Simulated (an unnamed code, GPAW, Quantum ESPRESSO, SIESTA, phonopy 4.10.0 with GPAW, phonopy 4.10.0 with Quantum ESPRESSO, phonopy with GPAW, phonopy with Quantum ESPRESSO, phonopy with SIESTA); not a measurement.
## MgInH3 (Pm-3m): modes at Γ in several programs

Wanted: relaxed cell and Γ modes of MgInH3 (Pm-3m), from more than one program.

Method: DFT LDA, plane waves, GBRV ultrasoft pseudopotentials (first level), in Quantum ESPRESSO 7.5.

This is a report of a sequence of runs, with most program output left out.

The structure was built from a prototype and need not be the compound's stable phase.

## (1) Set-up

The structure is cubic, space group Pm-3m (No. 221). Conventional cell: a = 4.057 Å, b = 4.057 Å, c = 4.057 Å, α = 90.00°, β = 90.00°, γ = 90.00°. In has 12 H at 2.87 Å nearest. Nearest to Mg lie 6 H at 2.03 Å. H has 2 Mg at 2.03 Å nearest. Farther neighbours are not listed.

## (2) A probe with smearing

A cheap run with smearing and empty bands tells whether the crystal has a gap, which sets the smearing width and the k meshes later on.

This step: DFT LDA, scalar-relativistic, plane waves, PAW; PAW set soft_1 (unnamed code).

Input file input.yaml:

```yaml
crystal:
  lattice:
    - [4.0572, 0.0, 0.0]
    - [0.0, 4.0572, 0.0]
    - [0.0, 0.0, 4.0572]
  atoms:
    - { symbol: In, position: [0.0, 0.0, 0.0] }
    - { symbol: Mg, position: [0.5, 0.5, 0.5] }
    - { symbol: H, position: [0.5, 0.5, 0.0] }
    - { symbol: H, position: [0.5, 0.0, 0.5] }
    - { symbol: H, position: [0.0, 0.5, 0.5] }
kpoints:
  mp_grid: { grid: [4, 4, 4] }
hamiltonian:
  xc: lda
  pseudopotentials: { kind: paw, paw: { folder: soft_1 }, xc_functional: pbe }
scf:
  occupations: { method: gaussian, width: 0.1 }
output:
  forces: true
  stress: true
  eigenvalues: true
```

Launch:

```
$ dft run input.yaml --threads 4 --pin off --max-ram 9216MiB --backend cpu --events-out ev --progress --plain --runs-dir out
```

Elapsed: 1.3 s, on 4 threads of Intel Xeon Platinum 8488C (Sapphire Rapids), shared host; peak memory 0.35 GiB.

Numbers from this step:

```yaml
pressure: -4.641 GPa
volume_per_atom: 13.36 Å³
gap_on_the_k_mesh: 0.04467 eV
```

A gap of 0.045 eV on this mesh is too small to trust, so smearing is kept; the start stands at -4.6 GPa.

## (3) The level's own cell, Quantum ESPRESSO LDA

A level has its own equilibrium cell, which is sought here; levels that aren't relaxed below take the first one's cell. Plane waves with GBRV ultrasoft potentials: the basis doesn't move with the atoms and converges with the cutoff.

This step: DFT LDA, plane waves, GBRV ultrasoft pseudopotentials (Quantum ESPRESSO 7.5).

Input file relax.py:

```python
import os
import numpy as np
from ase.io import read, write
from ase.calculators.espresso import Espresso, EspressoProfile
from ase.constraints import FixSymmetry
from ase.optimize import BFGS
from ase.filters import FrechetCellFilter

def calculator(label):
    return Espresso(profile=EspressoProfile(command='mpirun -n 4 pw.x -nk 4', pseudo_dir=os.path.abspath('pseudo')), directory=label,
                    pseudopotentials={'In': 'In.upf', 'Mg': 'Mg.upf', 'H': 'H.upf'}, kpts=(10, 10, 10),
                    input_data=dict(ecutwfc=61.0, ecutrho=366.0, occupations='smearing', smearing='fd', degauss=0.00735, conv_thr=1e-10,
                                    mixing_beta=0.7, electron_maxstep=200, tprnfor=True, tstress=True))

atoms = read('POSCAR')
atoms.set_constraint(FixSymmetry(atoms, symprec=1e-3))
atoms.calc = calculator('relax')
opt = BFGS(FrechetCellFilter(atoms), trajectory='relax.traj')
if not opt.run(fmax=0.002, steps=80):
    raise RuntimeError('relaxation not converged')
print('cell', atoms.cell.cellpar().round(4), 'volume per atom', round(atoms.get_volume() / len(atoms), 4))
```

Input file POSCAR:

```
In Mg H 
 1.0000000000000000
     4.0571999999999999    0.0000000000000000    0.0000000000000000
     0.0000000000000000    4.0571999999999999    0.0000000000000000
     0.0000000000000000    0.0000000000000000    4.0571999999999999
 In  Mg  H  
   1   1   3
Direct
  0.0000000000000000  0.0000000000000000  0.0000000000000000
  0.5000000000000000  0.5000000000000000  0.5000000000000000
  0.5000000000000000  0.5000000000000000  0.0000000000000000
  0.5000000000000000  0.0000000000000000  0.5000000000000000
  0.0000000000000000  0.5000000000000000  0.5000000000000000
```

Launch:

```
$ python relax.py
```

Step by step:

```csv
step,energy less that of the first step (eV),volume (Å³)
1,0.0000,66.79
2,-0.0068,66.54
3,-0.1360,59.02
4,-0.1362,57.42
5,-0.1367,57.57
```

```csv
"conventional cell, symmetrised",before,after,change
a (Å),4.057,3.861,-4.8 %
b (Å),4.057,3.861,-4.8 %
c (Å),4.057,3.861,-4.8 %
volume (Å³/atom),13.36,11.51,-13.8 %
```

Final coordinates:

```
CELL_PARAMETERS angstrom
3.86127 0.00000 0.00000
0.00000 3.86127 0.00000
0.00000 0.00000 3.86127
ATOMIC_POSITIONS crystal
In 0.00000 0.00000 0.00000
Mg 0.50000 0.50000 0.50000
H 0.50000 0.50000 0.00000
H 0.50000 0.00000 0.50000
H 0.00000 0.50000 0.50000
```

Worked out from the results:

| Property | Result |
| --- | --- |
| volume per atom | 11.51 Å³ |

The cutoff is raised for this step, since the stress converges more slowly than the forces and a low one would shrink the cell.

## (4) Displaced cells, Quantum ESPRESSO LDA (own cell)

At the zone centre all cells move alike, so single atoms of the unit cell are moved, by 0.01 Å along the few directions that symmetry leaves unlike.

Input file forces.py:

```python
import os
import numpy as np
from ase.io import read, write
from ase.calculators.espresso import Espresso, EspressoProfile
from glob import glob

def calculator(label):
    return Espresso(profile=EspressoProfile(command='mpirun -n 4 pw.x -nk 4', pseudo_dir=os.path.abspath('pseudo')), directory=label,
                    pseudopotentials={'In': 'In.upf', 'Mg': 'Mg.upf', 'H': 'H.upf'}, kpts=(10, 10, 10),
                    input_data=dict(ecutwfc=45.0, ecutrho=270.0, occupations='smearing', smearing='fd', degauss=0.00735, conv_thr=1e-10,
                                    mixing_beta=0.7, electron_maxstep=200, tprnfor=True, tstress=False))

forces = []
for name in sorted(glob('POSCAR-*')):
    atoms = read(name, format='vasp')
    atoms.calc = calculator(name.replace('POSCAR', 'disp'))
    forces.append(atoms.get_forces())
    print(name, 'energy', round(atoms.get_potential_energy(), 6), 'eV  largest force', round(float(abs(forces[-1]).max()), 5), 'eV/A', flush=True)
np.save('forces.npy', np.array(forces))
```

Input file POSCAR:

```
In Mg H 
 1.0000000000000000
     3.8612687999999986    0.0000000000000000    0.0000000000000000
     0.0000000000000000    3.8612687999999986    0.0000000000000000
     0.0000000000000000    0.0000000000000000    3.8612687999999986
 In  Mg  H  
   1   1   3
Direct
  0.0000000000000000  0.0000000000000000  0.0000000000000000
  0.4999999999999999  0.4999999999999999  0.4999999999999999
  0.4999999999999999  0.4999999999999999  0.0000000000000000
  0.4999999999999999  0.0000000000000000  0.4999999999999999
  0.0000000000000000  0.4999999999999999  0.4999999999999999
```

Input file displace.py:

```python
import phonopy
from phonopy.interface.calculator import read_crystal_structure, write_supercells_with_displacements

cell, info = read_crystal_structure('POSCAR', interface_mode='vasp')
ph = phonopy.Phonopy(cell, supercell_matrix=[1, 1, 1], primitive_matrix='P')
ph.generate_displacements(distance=0.01)
write_supercells_with_displacements('vasp', ph.supercell, ph.supercells_with_displacements)
ph.save('phonopy_disp.yaml')
print(len(ph.supercells_with_displacements), 'displaced supercells of', len(ph.supercell), 'atoms')
```

Launch:

```
$ python displace.py
$ python forces.py
```

The largest force components lie between 0.012 and 0.055 eV/Å. The forces are taken at 45 Ry, well under the cutoff of the relaxation, so they carry a larger basis error.

## (5) From forces to phonons, Quantum ESPRESSO LDA (own cell)

Forces over shifts give the constants, symmetry fills in the rest, and the drift of the forces is removed so that the acoustic modes vanish at Γ.

Input file phonons.py:

```python
import numpy as np
import phonopy

ph = phonopy.load('phonopy_disp.yaml', produce_fc=False, is_nac=False)
f = np.load('forces.npy')
ph.forces = f - f.mean(axis=1, keepdims=True)
ph.produce_force_constants()
ph.symmetrize_force_constants()
ph.run_qpoints([[0, 0, 0]])
print('THz', np.round(ph.qpoints.frequencies[0], 3))
ph.set_irreps([0, 0, 0], degeneracy_tolerance=0.05)
ph.show_irreps()
```

Launch:

```
$ python phonons.py
```

Numbers from this step:

```yaml
highest_optical_zone_centre_mode_no_lo_to_term: 1328 cm⁻¹
lowest_optical_zone_centre_mode: -206.1 cm⁻¹
```

No LO-TO term; unit eigenvectors of the mass-weighted matrix. Modes at Γ, with each element's share of the kinetic energy (negative means imaginary):

```csv
mode,frequency (cm⁻¹),symmetry,In %,Mg %,H %
1,-206.1,T1u,10,16,75
2,-206.1,T1u,10,16,75
3,-206.1,T1u,10,16,75
4,0.0,T1u,81,17,2
5,0.0,T1u,81,17,2
6,0.0,T1u,81,17,2
7,228.3,T1u,10,65,25
8,228.3,T1u,10,65,25
9,228.3,T1u,10,65,25
10,471.3,T2u,0,0,100
11,471.3,T2u,0,0,100
12,471.3,T2u,0,0,100
13,1328.3,T1u,0,2,98
14,1328.3,T1u,0,2,98
15,1328.3,T1u,0,2,98
```

Displacements in mode 2 (-206.1 cm⁻¹), the largest set to 1:
```
In1 -0.05  0.00  0.00
Mg2  0.13  0.00  0.00
H3   1.00  0.00  0.00
H4   1.00  0.00  0.00
H5   0.33  0.00  0.00
```

Displacements in mode 7 (228.3 cm⁻¹), the largest set to 1:
```
In1 -0.08  0.00  0.00
Mg2  0.47  0.00  0.00
H3  -1.00  0.00  0.00
H4  -1.00  0.00  0.00
H5   0.08  0.00  0.00
```

The lowest optical mode at Γ is imaginary, 206i cm⁻¹.

## (6) The level's own cell, GPAW LDA

A level has its own equilibrium cell, which is sought here; levels that aren't relaxed below take the first one's cell. Plane waves don't move with the atoms and converge with the cutoff; the PAW setups add fixed atomic parts.

This step: DFT LDA, scalar-relativistic, plane waves, GPAW PAW setups (GPAW 26.7.0).

Input file relax.py:

```python
import os
import numpy as np
from ase.io import read, write
from gpaw import GPAW, PW, FermiDirac
from ase.constraints import FixSymmetry
from ase.optimize import BFGS
from ase.filters import FrechetCellFilter

def calculator(label):
    return GPAW(mode=PW(850), xc='LDA', kpts={'size': (10, 10, 10), 'gamma': True}, occupations=FermiDirac(0.1),
                convergence={'forces': 1e-4, 'density': 1e-7}, maxiter=200, txt=label + '.txt')

atoms = read('POSCAR')
atoms.set_constraint(FixSymmetry(atoms, symprec=1e-3))
atoms.calc = calculator('relax')
opt = BFGS(FrechetCellFilter(atoms), trajectory='relax.traj')
if not opt.run(fmax=0.002, steps=80):
    raise RuntimeError('relaxation not converged')
print('cell', atoms.cell.cellpar().round(4), 'volume per atom', round(atoms.get_volume() / len(atoms), 4))
```

POSCAR is that of step 4.

Launch:

```
$ mpirun -n 4 gpaw python relax.py
```

Step by step:

```csv
step,energy less that of the first step (eV),volume (Å³)
1,0.0000,57.57
2,0.0000,57.58
3,-0.0006,58.07
```

```csv
"conventional cell, symmetrised",before,after,change
a (Å),3.861,3.872,+0.3 %
b (Å),3.861,3.872,+0.3 %
c (Å),3.861,3.872,+0.3 %
volume (Å³/atom),11.51,11.61,+0.9 %
```

The relaxed structure:

```cif
data_structure
_symmetry_space_group_name_H-M 'P 1'
_symmetry_Int_Tables_number 1
_cell_length_a 3.8725
_cell_length_b 3.8725
_cell_length_c 3.8725
_cell_angle_alpha 90.000
_cell_angle_beta 90.000
_cell_angle_gamma 90.000
_cell_volume 58.07
loop_
_atom_site_label
_atom_site_type_symbol
_atom_site_fract_x
_atom_site_fract_y
_atom_site_fract_z
_atom_site_occupancy
In1 In 0.00000 0.00000 0.00000 1
Mg2 Mg 0.50000 0.50000 0.50000 1
H3 H 0.50000 0.50000 0.00000 1
H4 H 0.50000 0.00000 0.50000 1
H5 H 0.00000 0.50000 0.50000 1
```

Worked out from the results:

```
volume per atom : 11.61 Å³
```

Its volume is 0.9 % above that of the first level. The cutoff is raised for this step, since the stress converges more slowly than the forces and a low one would shrink the cell.

## (7) Displaced cells, GPAW LDA (own cell)

Input file forces.py:

```python
import os
import numpy as np
from ase.io import read, write
from gpaw import GPAW, PW, FermiDirac
from glob import glob
from ase.parallel import parprint, world

def calculator(label):
    return GPAW(mode=PW(650), xc='LDA', kpts={'size': (10, 10, 10), 'gamma': True}, occupations=FermiDirac(0.1),
                convergence={'forces': 1e-4, 'density': 1e-7}, maxiter=200, txt=label + '.txt')

forces = []
for name in sorted(glob('POSCAR-*')):
    atoms = read(name, format='vasp')
    atoms.calc = calculator(name.replace('POSCAR', 'disp'))
    forces.append(atoms.get_forces())
    parprint(name, 'energy', round(atoms.get_potential_energy(), 6), 'eV  largest force', round(float(abs(forces[-1]).max()), 5), 'eV/A', flush=True)
if world.rank == 0:
    np.save('forces.npy', np.array(forces))
```

Input file POSCAR:

```
In Mg H 
 1.0000000000000000
     3.8724596000000000    0.0000000000000000    0.0000000000000000
     0.0000000000000000    3.8724596000000000    0.0000000000000000
     0.0000000000000000    0.0000000000000000    3.8724596000000000
 In  Mg  H  
   1   1   3
Direct
  0.0000000000000000  0.0000000000000000  0.0000000000000000
  0.5000000000000000  0.5000000000000000  0.5000000000000000
  0.5000000000000000  0.5000000000000000  0.0000000000000000
  0.5000000000000000  0.0000000000000000  0.5000000000000000
  0.0000000000000000  0.5000000000000000  0.5000000000000000
```

displace.py is that of step 4.

Launch:

```
$ python displace.py
$ mpirun -n 4 gpaw python forces.py
```

Worked out from the results:

| Property | Result |
| --- | --- |
| net force left over, by displaced cell | 0, 0, 0 eV/Å |

The largest force components lie between 0.012 and 0.053 eV/Å. The forces are taken at 650 eV, well under the cutoff of the relaxation, so they carry a larger basis error.

## (8) From forces to phonons, GPAW LDA (own cell)

phonons.py is that of step 5.

Launch:

```
$ python phonons.py
```

Worked out from the results:

- highest optical zone-centre mode (no LO-TO term): 1311 cm⁻¹
- lowest optical zone-centre mode: -210.3 cm⁻¹

No LO-TO term; unit eigenvectors of the mass-weighted matrix. Modes at Γ, with each element's share of the kinetic energy (negative means imaginary):

```csv
mode,frequency (cm⁻¹),symmetry,In %,Mg %,H %
1,-210.3,T1u,10,15,75
2,-210.3,T1u,10,15,75
3,-210.3,T1u,10,15,75
4,0.0,T1u,81,17,2
5,0.0,T1u,81,17,2
6,0.0,T1u,81,17,2
7,227.9,T1u,10,66,25
8,227.9,T1u,10,66,25
9,227.9,T1u,10,66,25
10,468.4,T2u,0,0,100
11,468.4,T2u,0,0,100
12,468.4,T2u,0,0,100
13,1310.7,T1u,0,2,98
14,1310.7,T1u,0,2,98
15,1310.7,T1u,0,2,98
```

The highest optical mode goes from 1328 cm⁻¹ in the first level to 1311 cm⁻¹, in a cell 0.9 % larger, which alone would push it that way.

## (9) Side by side: Quantum ESPRESSO LDA GBRV ultrasoft 45 (own cell) and GPAW LDA 650 (own cell)

Both runs label their modes, so like is set beside like.

Worked out from the results:

* root-mean-square difference: 9.18 cm⁻¹
* largest difference: 17.63 cm⁻¹

Optical modes, paired by symmetry label. Frequencies side by side, by row:

```csv
q (reciprocal lattice),mode,Quantum ESPRESSO LDA GBRV ultrasoft 45 (own cell) (cm⁻¹),GPAW LDA 650 (own cell) (cm⁻¹)
0 0 0,1,-206.1,-210.3
0 0 0,2,-206.1,-210.3
0 0 0,3,-206.1,-210.3
0 0 0,7,228.3,227.9
0 0 0,8,228.3,227.9
0 0 0,9,228.3,227.9
0 0 0,10,471.3,468.4
0 0 0,11,471.3,468.4
0 0 0,12,471.3,468.4
0 0 0,13,1328,1311
0 0 0,14,1328,1311
0 0 0,15,1328,1311
```

The largest difference on the solved modes is 17.6 cm⁻¹, 1.3 % of the first level's highest frequency, on a mode that goes from 1328 to 1311 cm⁻¹.

(Part 1 of 2 ends here.)

[Host names and launcher messages were left out of these logs when they were recorded.]

[Logs are printed without paths, hosts, clocks, repeated set-up lines and the standing remarks that a program may print on its own settings, such as how far it seeks lower states.]

[Hosts, paths, dates, database ids (printed as entryN), source tags and the programs' standing remarks are cut or masked in the printed files.]
